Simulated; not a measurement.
# BaCuAgS2 (built on the sites of a database entry of BaAg2S2): a soft mode frozen in

Wanted: the energy along a soft mode of BaCuAgS2 (built on the sites of a database entry of BaAg2S2) and the structure at the end.

Program: an electronic-structure code. Level of theory: DFT PBEsol, scalar-relativistic, plane waves, PAW. Results are calculated unless marked as measured.

Most raw output is cut from this account.

The structure was built from a prototype and need not be the compound's stable phase.

## 1. The structure

It takes space group P3m1 (No. 156, trigonal). The conventional cell has a = 4.173 Å, b = 4.173 Å, c = 7.039 Å, α = 90.00°, β = 90.00°, γ = 120.00°. Nearest to Ba lie 6 S at 3.06 to 3.10 Å. Nearest to Ag lie 4 S at 2.51 to 2.52 Å. Nearest to Cu lie 4 S at 2.45 to 2.53 Å. Nearest to S lie 1 Ag at 2.52 Å and 3 Cu at 2.53 Å and 3 Ba at 3.06 Å. S has 1 Cu at 2.45 Å and 3 Ag at 2.51 Å and 3 Ba at 3.10 Å nearest. Farther neighbours and most contacts between anions are not listed.

## 2. Phonons on a q mesh

The cell comes from relaxations at this level that are not shown. The mesh has a single point along some directions, so zone-edge points there are not solved. Linear response on a 2×2×1 q mesh gives force constants as far as a supercell of that size would, and the tensors from the zone-centre run are typed in so that the long-range dipole term is interpolated apart.

The input, input.yaml:

```yaml
crystal:
  lattice:
    - [4.1732837982, 2.7775e-06, 0.0]
    - [-2.0866443044, 3.6141683977, 0.0]
    - [0.0, 0.0, 7.039473166]
  atoms:
    - { symbol: Ba, position: [0.0, 0.0, 0.0010025485] }
    - { symbol: Ag, position: [0.3333333333, 0.6666666667, 0.6270319619] }
    - { symbol: Cu, position: [0.6666666667, 0.3333333333, 0.3774962141] }
    - { symbol: S, position: [0.3333333333, 0.6666666667, 0.2695753171] }
    - { symbol: S, position: [0.6666666667, 0.3333333333, 0.7248939584] }
kpoints:
  mp_grid: { grid: [6, 6, 4] }
hamiltonian:
  xc: pbesol
scf:
  occupations: { method: fixed }
output:
  eigenvalues: true
phonons:
  method: dfpt
  qmesh: [2, 2, 1]
  temperatures: { t_max: 1000, t_step: 50 }
  qpath:
    path:
      - [[0.0, 0.0, 0.0], [0.5, 0.0, 0.0], [0.33333333, 0.33333333, 0.0], [0.0, 0.0, 0.0], [0.0, 0.0, 0.5], [0.5, 0.0, 0.5], [0.33333333, 0.33333333, 0.5], [0.0, 0.0, 0.5]]
      - [[0.5, 0.0, 0.5], [0.5, 0.0, 0.0]]
      - [[0.33333333, 0.33333333, 0.5], [0.33333333, 0.33333333, 0.0]]
    npoints: 10
  non_analytic_term:
    high_frequency_dielectric_tensor: [[8.7176, 0.0, 0.0], [0.0, 8.7176, 0.0], [0.0, 0.0, 8.8091]]
    born_effective_charges:
      - { species: Ba, tensor: [[2.5207, 0.0, 0.0], [0.0, 2.5207, 0.0], [0.0, 0.0, 3.6544]] }
      - { species: Ag, tensor: [[1.0629, 0.0, 0.0], [0.0, 1.0629, 0.0], [0.0, 0.0, 0.5343]] }
      - { species: Cu, tensor: [[1.1777, 0.0, 0.0], [0.0, 1.1777, 0.0], [0.0, 0.0, 0.7022]] }
      - { species: S, tensor: [[-2.48, 0.0, 0.0], [0.0, -2.48, 0.0], [0.0, 0.0, -2.4242]] }
      - { species: S, tensor: [[-2.2814, 0.0, 0.0], [0.0, -2.2814, 0.0], [0.0, 0.0, -2.4667]] }
    source: "zone-centre run at this cell"
```

Launch:

```sh
$ dft run input.yaml --threads 8 --pin off --max-ram 14336MiB --backend cpu --events-out ev --progress --plain --runs-dir out
```

Wall time 88 s (8 threads of Arm Neoverse V2, shared host); peak memory 1.2 GiB; 11 min of CPU time.

Numbers from this step:

| Property | Result |
| --- | --- |
| gap on the k-mesh | 0.8037 eV |
| volume per atom | 21.24 Å³ |
| sum-rule residual before enforcement | 3.67e-5 eV/Å² |
| point group | 3m |
| highest optical mode at the zone centre (no LO-TO term) | 288.1 cm⁻¹ |
| lowest optical zone-centre mode | -22.1 cm⁻¹ |
| lowest mode on the q mesh (acoustic modes at Γ apart) | -30.79 cm⁻¹ |
| highest frequency at a solved wavevector (no LO-TO term at Γ) | 294.3 cm⁻¹ |

Frequencies (cm⁻¹) solved at each irreducible wavevector; negative means imaginary. Frequencies by wavevector, by row:

```
q in reciprocal lattice units  star  mode 1  mode 2  mode 3  mode 4  mode 13  mode 14  mode 15
                        0 0 0     1   -22.1   -22.1       0       0    232.2    232.2    288.1
                     0 -0.5 0     3   -30.8    37.6    53.3    62.9    260.1      266    294.3
```

Symmetry leaves 2 wavevectors to solve. The lowest mode among them, the acoustic zeros apart, lies at q = (0, -0.5, 0) and is imaginary, 30.8i cm⁻¹, so the energy falls along it.

## 3. The mode frozen in, largest atomic shift 0 Å

The mode followed lies at q = (0, -0.5, 0) with frequency 30.8i cm⁻¹, the softest among the wavevectors solved. At small amplitude the distorted cell has space group no. 7 by a symmetry search on the positions. The undistorted cell that holds it gives the zero of energy on the same k mesh.

System of this step: BaCuAgS2 (built on the sites of a database entry of BaAg2S2). Symmetry: P3m1, No. 156, trigonal system. The conventional cell has a = 4.173 Å, b = 4.173 Å, c = 7.039 Å, α = 90.00°, β = 90.00°, γ = 120.00°. Ba has 6 S at 3.06 to 3.10 Å nearest. Nearest to Ag lie 4 S at 2.51 to 2.52 Å. Cu has 4 S at 2.45 to 2.53 Å nearest. Nearest to S lie 1 Ag at 2.52 Å and 3 Cu at 2.53 Å and 3 Ba at 3.06 Å. S has 1 Cu at 2.45 Å and 3 Ag at 2.51 Å and 3 Ba at 3.10 Å nearest. Farther neighbours and most contacts between anions are not listed.

The input, input.yaml:

```yaml
crystal:
  lattice:
    - [-4.1732837982, -2.7775e-06, 0.0]
    - [0.0, 0.0, -7.039473166]
    - [4.8107e-06, -7.2283395729, 0.0]
  atoms:
    - { symbol: Ba, position: [0.0, 0.9989974515, 0.0] }
    - { symbol: Ba, position: [0.5, 0.9989974515, 0.5] }
    - { symbol: Ag, position: [0.5, 0.3729680381, 0.1666666667] }
    - { symbol: Ag, position: [0.0, 0.3729680381, 0.6666666667] }
    - { symbol: Cu, position: [0.0, 0.6225037859, 0.3333333333] }
    - { symbol: Cu, position: [0.5, 0.6225037859, 0.8333333333] }
    - { symbol: S, position: [0.5, 0.7304246829, 0.1666666667] }
    - { symbol: S, position: [0.0, 0.7304246829, 0.6666666667] }
    - { symbol: S, position: [0.0, 0.2751060416, 0.3333333333] }
    - { symbol: S, position: [0.5, 0.2751060416, 0.8333333333] }
kpoints:
  mp_grid: { grid: [6, 4, 4] }
hamiltonian:
  xc: pbesol
scf:
  occupations: { method: gaussian, width: 0.02 }
output:
  forces: true
  stress: true
  eigenvalues: true
```

The job ended after 9.5 s (8 threads; peak memory 1.1 GiB; 73 s of CPU time).

This step gave:

| Quantity | Value |
| --- | --- |
| pressure | -0.006216 GPa |
| gap on the k-mesh | 0.8043 eV |
| energy from the undistorted cell | 0 meV/atom |

At this level the gap is 0.80 eV on the k-mesh of the self-consistent run, which can miss the band edges.

## 4. The mode frozen in, largest atomic shift 0.14 Å

The atoms are moved along the unstable eigenvector, the largest shift by 0.14 Å, with the cell fixed.

The input, input.yaml:

```yaml
crystal:
  lattice:
    - [-4.1732837982, -2.7775e-06, 0.0]
    - [0.0, 0.0, -7.039473166]
    - [4.8107e-06, -7.2283395729, 0.0]
  atoms:
    - { symbol: Ba, position: [0.0055567047, 0.9989974515, 0.0] }
    - { symbol: Ba, position: [0.4944432953, 0.9989974515, 0.5] }
    - { symbol: Ag, position: [0.4911458092, 0.3729680381, 0.1666666667] }
    - { symbol: Ag, position: [0.0088541908, 0.3729680381, 0.6666666667] }
    - { symbol: Cu, position: [-0.0335467241, 0.6225037859, 0.3333333333] }
    - { symbol: Cu, position: [0.5335467241, 0.6225037859, 0.8333333333] }
    - { symbol: S, position: [0.5098219602, 0.7304246829, 0.1666666667] }
    - { symbol: S, position: [-0.0098219602, 0.7304246829, 0.6666666667] }
    - { symbol: S, position: [-0.0048208922, 0.2751060416, 0.3333333333] }
    - { symbol: S, position: [0.5048208922, 0.2751060416, 0.8333333333] }
kpoints:
  mp_grid: { grid: [6, 4, 4] }
hamiltonian:
  xc: pbesol
scf:
  occupations: { method: gaussian, width: 0.02 }
output:
  forces: true
  stress: true
  eigenvalues: true
```

The job ended after 9.7 s (8 threads; peak memory 1.1 GiB; 74 s of CPU time).

This step gave:

```
pressure                         : 0.2354 GPa
gap on the k-mesh                : 0.8334 eV
energy from the undistorted cell : -0.199 meV/atom
```

The energy, extrapolated to zero smearing, is -0.20 meV/atom against the undistorted cell.

The run ends at a pressure of 0.24 GPa, with forces up to 0.091 eV/Å.

## 5. Energy along the mode, all amplitudes (two of the runs are shown above)

An imaginary frequency means negative curvature, so the energy should fall and then rise again as anharmonic terms take over.

Numbers from this step:

```yaml
depth_at_the_lowest_point_sampled: 0.199 meV/atom
largest_atomic_shift_at_that_point: 0.14 Å
```

Energy from the parent against largest atomic shift:

```
largest atomic shift (Å)  energy from the parent (meV/atom)
                   0.000                                  0
                   0.040                             -0.041
                   0.080                             -0.136
                   0.140                             -0.199
                   0.220                              0.682
                   0.320                               6.06
```

Displacement at unit largest shift by atom:

```
atom  x (Å)  y (Å)  z (Å)  size
 Ba1  -0.17   0.00   0.00  0.17
 Ba2   0.17   0.00   0.00  0.17
 Ag3   0.26   0.00   0.00  0.26
 Ag4  -0.26   0.00   0.00  0.26
 Cu5   1.00   0.00   0.00  1.00
 Cu6  -1.00   0.00   0.00  1.00
  S7  -0.29   0.00   0.00  0.29
  S8   0.29   0.00   0.00  0.29
  S9   0.14   0.00   0.00  0.14
 S10  -0.14   0.00   0.00  0.14
```

The lowest of the steps tried is at 0.14 Å, 0.199 meV/atom below the parent; the bottom of the well need not coincide with a step.

## 6. Relaxation from the frozen mode

Starting from the lowest point found, all atoms and the cell are let go, so that strain and other modes of the same symmetry can join in.

input.yaml, as its differences from that of step 4:

```diff
@@ -21,3 +21,3 @@
 scf:
-  occupations: { method: gaussian, width: 0.02 }
+  occupations: { method: fixed }
 output:
@@ -26 +26,6 @@
   eigenvalues: true
+relax:
+  adjacent_minimum: "off"
+  f_tol: 0.002
+  max_steps: 120
+  cell: { stress_tol: 0.03 }
```

It took 4.5 min on 8 threads; peak memory 1.2 GiB; 35 min of CPU time.

Relaxation path (22 of 24):

```
step  energy less that of the first step (eV)  largest force component (eV/Å)  pressure (GPa)  volume (Å³)
   1                                   0.0000                          0.0738            0.24       212.35
   2                                  -0.0029                          0.0784            0.04       213.01
   3                                  -0.0166                          0.1283           -0.33       214.60
   4                                  -0.0844                          0.4515           -0.70       220.12
   5                                   0.2077                          1.8316            2.93       218.36
   6                                  -0.1993                          0.3000           -0.24       220.21
   8                                  -0.3280                          0.0581           -0.13       223.92
   9                                  -0.3331                          0.0296            0.02       223.12
  10                                  -0.3363                          0.0216           -0.01       223.30
  11                                  -0.3389                          0.0229            0.01       223.41
  12                                  -0.3456                          0.0763            0.11       223.83
  13                                  -0.3491                          0.1263            0.32       225.07
  14                                  -0.2943                          0.4102            0.71       228.49
  15                                  -0.3644                          0.0293           -0.09       227.18
  16                                  -0.3690                          0.0288            0.08       227.03
  17                                  -0.3694                          0.0257           -0.09       227.91
  19                                  -0.3703                          0.0020            0.00       227.37
 20*                                  -0.3782                          0.0028            0.07       227.37
  21                                  -0.3793                          0.0129            0.01       228.01
  22                                  -0.3795                          0.0059            0.04       228.03
  23                                  -0.3795                          0.0012            0.00       228.26
 24*                                  -0.3796                          0.0012            0.00       228.26
```

Relaxation steps marked * repeat the geometry before them on a plane-wave basis chosen anew for their cell, so energy and pressure can jump there. Other such steps can lie between the rows shown. Relaxation steps 5, 14 were tried and not accepted.

The run keeps the 2 symmetry operations that it works with, so distortions that break them were not tested.

```csv
cell as run,before,after,change
a (Å),4.173,4.695,+12.5 %
b (Å),7.039,6.738,-4.3 %
c (Å),7.228,7.224,-0.1 %
α (°),90.00,92.68,+3.0 %
volume (Å³/atom),21.24,22.83,+7.5 %
```

The atoms that moved most (Å, as changes of fractional coordinates times the final cell):

```
atom      dx      dy      dz  length
 Ag4  -0.764  -0.113  -0.391   0.866
 Ag3   0.764  -0.113  -0.391   0.866
 Cu6  -0.646  -0.106   0.299   0.720
 Cu5   0.646  -0.106   0.299   0.720
  S8   0.323   0.266  -0.056   0.422
  S7  -0.323   0.266  -0.056   0.422
 S10  -0.106  -0.157   0.126   0.228
  S9   0.106  -0.157   0.126   0.228
```

The relaxed structure:

```xyz
10
Lattice="-4.6949 0.0000 0.0000 0.0000 0.1612 -6.7358 0.0000 -7.2219 0.1655" Properties=species:S:1:pos:R:3 pbc="T T T"
Ba   -0.1633    0.2715   -6.7078
Ba   -2.1842   -3.3395   -6.6250
Ag   -1.5417   -1.2567   -2.8753
Ag   -0.8058   -4.8676   -2.7925
Cu    0.8033   -2.4131   -3.8389
Cu   -3.1508   -6.0240   -3.7562
S    -2.7170   -0.8203   -4.9482
S     0.3696   -4.4312   -4.8655
S     0.1291   -2.5199   -1.6718
S    -2.4766   -6.1308   -1.5891
```

This step gave:

| Quantity | Value |
| --- | --- |
| pressure | -0.003571 GPa |
| gap on the k-mesh | 1.086 eV |
| volume per atom | 22.83 Å³ |

The distorted start has space group Pc; the relaxation ends in Pc.

## 7. Outcome

```
unstable mode of the parent                                                      : q = (0, -0.5, 0), 31i cm⁻¹
depth at the lowest point sampled                                                : 0.199 meV/atom
largest atomic shift at that point                                               : 0.14 Å
space group reached (within 0.01 Å)                                              : Pc
energy gained over the parent (first relaxation, on the mesh of the frozen mode) : 38.2 meV/atom
volume per atom, phase reached                                                   : 22.8 Å³
gap on the k-mesh, phase reached                                                 : 1.09 eV
```

In words: Along this mode the structure falls into Pc, 38.2 meV/atom below the parent. At the parent's cell the well is 0.199 meV/atom deep on the steps tried, with its lowest point at a shift of 0.14 Å. Relaxing atoms and cell changes the gain by +37.96 meV/atom against the lowest step (energies at zero smearing). Most of the total comes from this relaxation. The modes of the phase reached were not computed on this path. How so shallow a well moves with the k mesh was not tested. Of the 3 patterns followed to their end from this parent, this one ends 7.82 meV/atom above the lowest, Cm. Each path keeps the symmetry of its pattern, so a lower phase may lie along a pattern not tried. The q mesh is too sparse to interpolate, so only the solved wavevectors are given. The program warns that the interpolation holds no quadrupole term, so branches close to Γ can be off in this crystal. Spin-orbit coupling is left out, which can matter for the heavy elements here. The starting cell was built on a prototype and not taken from a measurement, so the phase need not exist.

[Logs are printed without paths, hosts, clocks, repeated set-up lines and the standing remarks that a program may print on its own settings, such as how far it seeks lower states.]

[Hosts, paths, dates, database ids (printed as entryN), source tags and the programs' standing remarks are cut or masked in the printed files.]
